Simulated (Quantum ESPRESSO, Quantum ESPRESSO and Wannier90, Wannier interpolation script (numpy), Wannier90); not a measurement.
# Hall response across a series of ordered alloys, starting from Ni

Aim: follow the Hall response as one element replaces the other on one lattice, starting from Ni.

Main program and level: Quantum ESPRESSO and Wannier90; PBE, plane waves, spinors with spin–orbit coupling; Wannier interpolation.

Report form: the programs' logs are mostly left out.

**1. The structure**

It takes space group Fm-3m (No. 225, cubic). The conventional cell has a = 3.524 Å, b = 3.524 Å, c = 3.524 Å, α = 90.00°, β = 90.00°, γ = 90.00°. Nearest to Ni lie 12 Ni at 2.49 Å. ordered fcc cell at the summed volumes of the elements.

Ordered fcc cell at the summed volumes of the elements.

 

**2. SCF on spinors, Quantum ESPRESSO**

Anomalous and spin Hall currents need spin–orbit coupling here, so the states are spinors from the start. The run fixes the density and the energy scale for the windows of the Wannier step. With the coupling on, the direction of the moments lowers the symmetry and decides which components may be finite.

Starting order: parallel moments, majority spin along (0.00, 0.00, 1.00).

The input, scf.in:

```
&control
  calculation = 'scf', prefix = 'w', outdir = './tmp', pseudo_dir = './pseudo'
/
&system
  ibrav = 0, nat = 1, ntyp = 1
  ecutwfc = 83
  occupations = 'smearing', smearing = 'fd', degauss = 0.003675
  nbnd = 29
  noncolin = .true., lspinorb = .true.
  starting_magnetization(1) = 0.067, angle1(1) = 0.0000, angle2(1) = 0.0000
/
&electrons
  conv_thr = 1e-09, mixing_beta = 0.4, mixing_mode = 'plain', electron_maxstep = 100
/
CELL_PARAMETERS angstrom
 0.00000000 1.76195891 1.76195891
 1.76195891 0.00000000 1.76195891
 1.76195891 1.76195891 0.00000000
ATOMIC_SPECIES
 Ni 1.0 Ni.upf
ATOMIC_POSITIONS crystal
 Ni 0.00000000 0.00000000 0.00000000
K_POINTS automatic
 10 10 10 0 0 0
```

Command:

```console
> OMP_NUM_THREADS=1 mpirun -n 4 pw.x -nk 4 -in scf.in > scf.out
```

Wall time 28 s (4 MPI ranks of Arm Neoverse V1, shared host); 1.8 min of CPU time.

Read from the output:

| Property | Result |
| --- | --- |
| Fermi energy | 18.50 eV |
| magnetization | 0, 0, 0.72 μB |
| absolute magnetization | 0.82 μB |

The run ends ferromagnetic, in the typed pattern.

**3. States on the Wannier mesh**

This interface needs every point of a uniform mesh, without symmetry, and many empty states for the outer window.

The input, nscf.in:

```
&control
  calculation = 'nscf', prefix = 'w', outdir = './tmp', pseudo_dir = './pseudo', verbosity = 'low'
/
&system
  ibrav = 0, nat = 1, ntyp = 1
  ecutwfc = 83
  occupations = 'smearing', smearing = 'fd', degauss = 0.003675
  nbnd = 46
  noncolin = .true., lspinorb = .true.
  starting_magnetization(1) = 0.067, angle1(1) = 0.0000, angle2(1) = 0.0000
  nosym = .true., noinv = .true.
/
&electrons
  conv_thr = 1e-09, mixing_beta = 0.4, mixing_mode = 'plain', electron_maxstep = 100, diago_full_acc = .true.
/
CELL_PARAMETERS angstrom
 0.00000000 1.76195891 1.76195891
 1.76195891 0.00000000 1.76195891
 1.76195891 1.76195891 0.00000000
ATOMIC_SPECIES
 Ni 1.0 Ni.upf
ATOMIC_POSITIONS crystal
 Ni 0.00000000 0.00000000 0.00000000
K_POINTS crystal
343
 0.0000000000 0.0000000000 0.0000000000 0.00291545
 0.0000000000 0.0000000000 0.1428571429 0.00291545
 0.0000000000 0.0000000000 0.2857142857 0.00291545
 ... (the rest of the uniform mesh)
```

Command:

```console
> OMP_NUM_THREADS=1 mpirun -n 4 pw.x -nk 4 -in nscf.in > nscf.out
```

Elapsed: 88 s, on 4 MPI ranks; 5.9 min of CPU time.

**4. Overlaps, projections and spin matrices**

Overlaps between neighbouring points give spreads and the position operator; the spin matrices serve the spin current.

The input, pw2wan.in:

```
&inputpp
  outdir = './tmp', prefix = 'w', seedname = 'w'
  write_mmn = .true., write_amn = .true., write_spn = .true., spn_formatted = .true.
/
```

Command:

```console
> OMP_NUM_THREADS=1 mpirun -n 4 pw2wannier90.x -in pw2wan.in > pw2wannier90.out
```

It took 30 s on 4 MPI ranks; 2 min of CPU time.

**5. Wannier90**

The subspace is chosen for smoothness across the zone with the frozen states kept; with no localisation steps the functions are the projections of the trial orbitals on that subspace.

The input, w.win:

```
num_wann = 18
num_bands = 38
exclude_bands = 1-8
dis_win_max = 59.9
dis_froz_max = 21.5
dis_num_iter = 40
dis_conv_tol = 1e-7
dis_mix_ratio = 0.8
num_iter = 0
conv_tol = 1e-6
conv_window = 4
num_print_cycles = 50
guiding_centres = true
spinors = true
spn_formatted = true
write_u_matrices = true
begin projections
f=0.000000,0.000000,0.000000:s;p;d
end projections
begin unit_cell_cart
ang
 0.00000000 1.76195891 1.76195891
 1.76195891 0.00000000 1.76195891
 1.76195891 1.76195891 0.00000000
end unit_cell_cart
begin atoms_frac
Ni 0.00000000 0.00000000 0.00000000
end atoms_frac
mp_grid = 7 7 7
begin kpoints
 0.0000000000 0.0000000000 0.0000000000
 0.0000000000 0.0000000000 0.1428571429
 0.0000000000 0.0000000000 0.2857142857
 ... (the rest of the uniform mesh)
end kpoints
```

Command:

```console
> OMP_NUM_THREADS=1 mpirun -n 4 wannier90.x w > wannier90.out
```

Wannier90's subspace iteration was stopped at its cap, which is common practice; the check of the interpolation is the first test of the model.

Numbers from this step:

```yaml
gauge_invariant_spread: 10.50 Å²
diagonal_spread: 3.87e-5 Å²
off_diagonal_spread: 9.609 Å²
total_spread: 20.11 Å²
```

Interpolated by postw90 (geninterp) along a path through the zone, the model misses the run's bands near the Fermi energy by 18 meV r.m.s. (181 meV at most).

**6. Berry-phase sums**

The Berry curvature peaks sharply where spin–orbit coupling splits states near the Fermi energy, so the sum is repeated on finer meshes, and a temperature smooths the occupation step.

A script takes Wannier90's subspace and gauge as they are, with no iterations of its own, and reads the exact spin matrices. Pairs of states closer than 0.02 eV are damped in the spin and orbital sums (the key broadening serves the optics alone). Meshes are rounded to multiples of the Wannier mesh, and the results are averaged over the point group, which imposes its zeros and equalities. Vectors are given as (σ_yz, σ_zx, σ_xy). The axis is that of the majority spin, which the programs print as a positive magnetization (up less down electrons); the magnetic moment of electrons points against their spin, so papers that count along it give the other sign.

The input, berry.in:

```
seed = w
model = wannier90
reduce_mesh = true
fermi_energy = 18.50387
temperature = 300
threads = 4
electrons = 10
moments = 0.000 0.000 0.764
meshes = 49 49 49  105 105 105  154 154 154
outer_window = 9.16 59.9
frozen_window = 9.16 21.5
broadening = 0.05
plane = -0.5 -0.0 -0.5  1 0 0  0 0 1
plane_points = 61
node_window = 0.2
node_mesh = 14
```

Command:

```console
> python berry.py berry.in
```

Elapsed: 92 s, on 4 threads; peak memory 0.38 GiB; 5.5 min of CPU time.

The model follows the run's bands within 1.5 eV of the Fermi energy to 18 meV r.m.s. and 181 meV at worst, inside the 50 and 400 meV that were set as limits.

On the meshes from coarse to fine the Hall conductivity along the spin axis at 300 K reads 2162, 2249 and 2234 S/cm. The last step changes it by under 1 %, so at the Fermi energy the sum has settled for this model.

On the meshes from coarse to fine the spin Hall component z:xy at 300 K reads 1264, 1289 and 1274 (hbar/e) S/cm. The last step changes it by about 1 %, so at the Fermi energy the sum has settled for this model.

T = 300 K, mesh [154, 154, 154]. Anomalous Hall conductivity, xy against shift of the Fermi energy, zero at the neutral filling:

```
shift of the Fermi energy (eV)  anomalous Hall conductivity, xy (S/cm)
                         -1.50                                   -1425
                         -1.35                                    -529
                         -1.20                                    -747
                         -1.05                                   -1444
                         -0.95                                   -2053
                         -0.80                                   -2651
                         -0.65                                   -1576
                         -0.50                                    -453
                         -0.35                                   -81.3
                         -0.20                                     528
                         -0.05                                    2123
                          0.00                                    2234
                          0.05                                    1911
                          0.20                                    1244
                          0.35                                     632
                          0.50                                     279
                          0.65                                     188
                          0.80                                     138
                          0.95                                     106
                          1.05                                    90.7
                          1.20                                    73.1
                          1.35                                    60.1
                          1.50                                    50.4
```

T = 300 K, mesh [154, 154, 154]. Spin Hall conductivity, z:xy against shift of the Fermi energy, zero at the neutral filling:

```
shift of the Fermi energy (eV)  spin Hall conductivity, z:xy ((hbar/e) S/cm)
                         -1.50                                          -634
                         -1.40                                          -598
                         -1.30                                          -391
                         -1.20                                          -232
                         -1.10                                          -124
                         -1.00                                           244
                         -0.90                                          1009
                         -0.80                                          1221
                         -0.65                                           367
                         -0.55                                           239
                         -0.45                                           251
                         -0.35                                           307
                         -0.25                                           429
                         -0.15                                           706
                         -0.05                                          1201
                          0.00                                          1274
                          0.05                                          1156
                          0.15                                           971
                          0.25                                           687
                          0.35                                           440
                          0.45                                           279
                          0.55                                           219
                          0.65                                           184
                          0.80                                           148
                          0.90                                           130
                          1.00                                           116
                          1.10                                           105
                          1.20                                          94.7
                          1.30                                          86.3
                          1.40                                            79
                          1.50                                          72.6
```

**7. Self-consistent run, Quantum ESPRESSO**

The next member (share of Pt 1/4) is run with the same steps, on meshes that follow the cell.

Starting order: parallel moments, majority spin along (0.00, 0.00, 1.00).

The input, scf.in:

```
&control
  calculation = 'scf', prefix = 'w', outdir = './tmp', pseudo_dir = './pseudo'
/
&system
  ibrav = 0, nat = 4, ntyp = 2
  ecutwfc = 83
  occupations = 'smearing', smearing = 'fd', degauss = 0.003675
  nbnd = 107
  noncolin = .true., lspinorb = .true.
  starting_magnetization(2) = 0.067, angle1(2) = 0.0000, angle2(2) = 0.0000
/
&electrons
  conv_thr = 1e-09, mixing_beta = 0.4, mixing_mode = 'plain', electron_maxstep = 100
/
CELL_PARAMETERS angstrom
 3.63222104 0.00000000 0.00000000
 0.00000000 3.63222104 0.00000000
 0.00000000 0.00000000 3.63222104
ATOMIC_SPECIES
 Pt 1.0 Pt.upf
 Ni 1.0 Ni.upf
ATOMIC_POSITIONS crystal
 Pt 0.00000000 0.00000000 0.00000000
 Ni 0.50000000 0.50000000 0.00000000
 Ni 0.50000000 0.00000000 0.50000000
 Ni 0.00000000 0.50000000 0.50000000
K_POINTS automatic
 6 6 6 0 0 0
```

Command:

```console
> OMP_NUM_THREADS=1 mpirun -n 4 pw.x -nk 4 -in scf.in > scf.out
```

Run time: 4.2 min. Hardware: 4 MPI ranks.

This step gave:

| Item | Value |
| --- | --- |
| Fermi energy | 20.11 eV |
| magnetization | 0, 0, 2.45 μB |
| absolute magnetization | 2.73 μB |

The run ends ferromagnetic, in the typed pattern.

**8. Wannier90**

Wannier90 is run for this member, with no localisation steps.

The input, w.win:

```
num_wann = 72
num_bands = 146
exclude_bands = 1-32
dis_win_max = 71.81
dis_froz_max = 23.11
dis_num_iter = 40
dis_conv_tol = 1e-7
dis_mix_ratio = 0.8
num_iter = 0
conv_tol = 1e-6
conv_window = 4
num_print_cycles = 50
guiding_centres = true
spinors = true
spn_formatted = true
write_u_matrices = true
begin projections
f=0.000000,0.000000,0.000000:s;p;d
f=0.500000,0.500000,0.000000:s;p;d
f=0.500000,0.000000,0.500000:s;p;d
f=0.000000,0.500000,0.500000:s;p;d
end projections
begin unit_cell_cart
ang
 3.63222104 0.00000000 0.00000000
 0.00000000 3.63222104 0.00000000
 0.00000000 0.00000000 3.63222104
end unit_cell_cart
begin atoms_frac
Pt 0.00000000 0.00000000 0.00000000
Ni 0.50000000 0.50000000 0.00000000
Ni 0.50000000 0.00000000 0.50000000
Ni 0.00000000 0.50000000 0.50000000
end atoms_frac
mp_grid = 4 4 4
begin kpoints
 0.0000000000 0.0000000000 0.0000000000
 0.0000000000 0.0000000000 0.2500000000
 0.0000000000 0.0000000000 0.5000000000
 ... (the rest of the uniform mesh)
end kpoints
```

Command:

```console
> OMP_NUM_THREADS=1 mpirun -n 4 wannier90.x w > wannier90.out
```

Wannier90's subspace iteration was stopped at its cap, which is common practice; the check of the interpolation is the first test of the model.

This step gave:

| Property | Result |
| --- | --- |
| gauge-invariant spread | 40.07 Å² |
| diagonal spread | 6.33e-5 Å² |
| off-diagonal spread | 33.78 Å² |
| total spread | 73.85 Å² |

Interpolated by postw90 (geninterp) along a path through the zone, the model misses the run's bands near the Fermi energy by 4.9 meV r.m.s. (39 meV at most).

**9. Sums over the zone**

The same sums are made on Wannier90's model.

The input, berry.in:

```
seed = w
model = wannier90
reduce_mesh = true
fermi_energy = 20.11488
temperature = 300
threads = 4
electrons = 40
moments = -0.000 0.000 0.340  0.000 -0.000 0.739  0.000 0.000 0.744  0.000 0.000 0.744
meshes = 16 16 16  32 32 32  48 48 48
outer_window = 10.4 71.81
frozen_window = 10.4 23.11
broadening = 0.05
plane = -0.5 -0.0 -0.5  1 0 0  0 0 1
plane_points = 61
node_window = 0.2
node_mesh = 10
```

Command:

```console
> python berry.py berry.in
```

Elapsed: 2.6 min, on 4 threads; peak memory 0.98 GiB; 7.3 min of CPU time.

The model follows the run's bands within 1.5 eV of the Fermi energy to 4.9 meV r.m.s. and 39 meV at worst, inside the 50 and 400 meV that were set as limits.

On the meshes from coarse to fine the Hall conductivity along the spin axis at 300 K reads 2081, 3380 and 2049 S/cm. The last step changes it by about 65 %, so the sum is not converged.

On the meshes from coarse to fine the spin Hall component z:xy at 300 K reads 1419, 1477 and 1490 (hbar/e) S/cm. The last step changes it by under 1 %, so at the Fermi energy the sum has settled for this model.

**10. The other members**

The remaining members follow the same steps, on meshes that follow the cell. Their meshes and the values on the three meshes of the zone sum are listed; a run whose values don't stand shows the reason.

```
                    run  SCF mesh  Wannier mesh   finest sum  net moment (μB)  Hall value where the run is magnetic, else spin Hall, on the three meshes
share of Pt 1/2, layers     8×8×6         5×5×4     90×90×72             1.08                                                            961, 1112, 1069
        share of Pt 3/4     6×6×6         4×4×4     48×48×48             0.69                                                  the model's moment is off
          share of Pt 1     9×9×9         6×6×6  138×138×138             0.00                                                           2163, 2163, 2163
```

**11. Side by side**

```
                    run  spin Hall conductivity ((hbar/e) S/cm)  miss along the path near the Fermi energy, r.m.s. (eV)
          share of Pt 0                                    1274                                                  0.0176
        share of Pt 1/4                                    1490                                                  0.0049
share of Pt 1/2, layers                                    1406                                                  0.0246
          share of Pt 1                                    2163                                                  0.0055
```

The runs together. Table of spin Hall conductivity by shift of the Fermi energy, zero at the neutral filling; values in (hbar/e) S/cm:

```
shift of the Fermi energy (eV)  share of Pt 0  share of Pt 1/4  share of Pt 1/2, layers  share of Pt 1
                         -1.50           -634             -659                     -463           -429
                         -1.35           -522             -507                     -408           -167
                         -1.20           -232             -493                     -126            5.1
                         -1.05            0.6              2.9                      178            187
                         -0.90           1009              735                      483            357
                         -0.75            974             1020                      601            524
                         -0.60            267             1184                      972            727
                         -0.45            251             1338                     1500            938
                         -0.30            357             1080                     1144           1245
                         -0.15            706             1207                     1101           1781
                          0.00           1274             1490                     1406           2163
                          0.15            971             1701                     1612           2134
                          0.30            552             1652                     1412           1944
                          0.45            279             1268                     1110           1694
                          0.60            200              779                      799           1445
                          0.75            158              476                      555           1217
                          0.90            130              288                      453            987
                          1.05            110              251                      402            833
                          1.20           94.7              204                      370            731
                          1.35           82.5              173                      346            651
                          1.50           72.6              123                      322            587
```

**12. What came out**

```json
{
  "spin Hall conductivity z:xy, share of Pt 0": "1274 (hbar/e) S/cm",
  "spin Hall conductivity z:xy, share of Pt 1/4": "1490 (hbar/e) S/cm",
  "spin Hall conductivity z:xy, share of Pt 1/2, layers": "1406 (hbar/e) S/cm",
  "spin Hall conductivity z:xy, share of Pt 1": "2163 (hbar/e) S/cm"
}
```

What this shows: Along the series the spin Hall conductivity reads 1274, 1490, 1406 and 2163 (hbar/e) S/cm ; its largest size is found for share of Pt 1. The cells are built from the volumes of the elements and weren't relaxed. In doubt for share of Pt 1/4: the Hall value (not converged in the mesh). The net moments of the self-consistent runs, an atom, are 0.72 μB (share of Pt 0), 0.61 μB (share of Pt 1/4), 0.54 μB (share of Pt 1/2, layers), 0.17 μB (share of Pt 3/4) and 0.00 μB (share of Pt 1). The runs did not all end in the same magnetic state: ferromagnetic (share of Pt 0), ferromagnetic (share of Pt 1/4), ferromagnetic (share of Pt 1/2, layers) and non-magnetic (time reversal kept) (share of Pt 1). Only the intrinsic part is computed; wherever there are carriers, scattering adds side-jump and skew parts of either sign. The atoms were not relaxed.

[Logs and program files are shortened in this print: banners, set-up blocks, solver, clock and traceback lines can be left out without a mark of their own.]

[Logs are printed without paths, hosts, clocks, repeated set-up lines and the standing remarks that a program may print on its own settings, such as how far it seeks lower states.]

[Hosts, paths, dates, database ids (printed as entryN), source tags and the programs' standing remarks are cut or masked in the printed files.]

[Where a cell is said to come from a database of computed structures, the database is the Materials Project.]

[Lattice constants of own cells that a recipe calls measured were typed without a cited source.]

[This study's Quantum ESPRESSO runs used version 7.5.]
